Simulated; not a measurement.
# Calculated records

```json
{"subject": "I(V) of Cu(100) + 2 layers Rh(100) / 5.0 Å vacuum / Cu(100)", "lattice_ang": [[2.5562, 0.0, 0.0], [0.0, 2.5562, 0.0], [0.0, 0.0, 70.0552]], "atoms": [["Cu", 0.0, 0.0, 0.0999], ["Cu", 0.5, 0.5, 0.1257], ["Cu", 0.0, 0.0, 0.1515], ["Cu", 0.5, 0.5, 0.1773], ["Cu", 0.0, 0.0, 0.2031], ["Cu", 0.5, 0.5, 0.2289], ["Cu", 0.0, 0.0, 0.2547], ["Cu", 0.5, 0.5, 0.2805], ["Cu", 0.0, 0.0, 0.3063], ["Cu", 0.5, 0.5, 0.3321], ["Cu", 0.0, 0.0, 0.3579], ["Cu", 0.5, 0.5, 0.3837], ["Cu", 0.0, 0.0, 0.4095], ["Cu", 0.5, 0.5, 0.4353], ["Rh", 0.0, 0.0, 0.4633], ["Rh", 0.5, 0.5, 0.4933], ["Cu", 0.5, 0.5, 0.5647], ["Cu", 0.0, 0.0, 0.5905], ["Cu", 0.5, 0.5, 0.6163], ["Cu", 0.0, 0.0, 0.6421], ["Cu", 0.5, 0.5, 0.6679], ["Cu", 0.0, 0.0, 0.6937], ["Cu", 0.5, 0.5, 0.7195], ["Cu", 0.0, 0.0, 0.7453], ["Cu", 0.5, 0.5, 0.7711], ["Cu", 0.0, 0.0, 0.7969], ["Cu", 0.5, 0.5, 0.8227], ["Cu", 0.0, 0.0, 0.8485], ["Cu", 0.5, 0.5, 0.8743], ["Cu", 0.0, 0.0, 0.9001]], "method": "plane-wave DFT, PBE, PAW files; density and current solved under bias between two reservoirs (Landauer), atoms on ideal sites; PAW set soft_1 (and 1 further level or step)", "program": "unnamed code", "settings_of_one_run": "cutoff 420 eV, 8×8×1 k-mesh, Fermi-Dirac occupations, smearing width 0.1 eV, lead face Cu(100), overlayer Rh(100), overlayer layers 2, gap 5 A, plane to plane, PAW set soft 1", "cost": "1 run, 31 min in all on 4 threads of Arm Neoverse V1, shared host (the runs of this entry)", "notes": "The program’s warnings: xc potential rough in thin density.", "results": {"conductance_at_0_v": "5.4e13 S/m²", "current_density_at_minus_1_v": "-4.78e13 A/m²", "current_density_at_minus_0p5_v": "-2.14e13 A/m²", "current_density_at_0p5_v": "4.57e13 A/m²", "current_density_at_1_v": "8.36e13 A/m²", "voltage_drop_at_1_v": "0.961 V"}}
```

[Logs are printed without paths, hosts, clocks, repeated set-up lines and the standing remarks that a program may print on its own settings, such as how far it seeks lower states.]

[Hosts, paths, dates, database ids (printed as entryN), source tags and the programs' standing remarks are cut or masked in the printed files.]
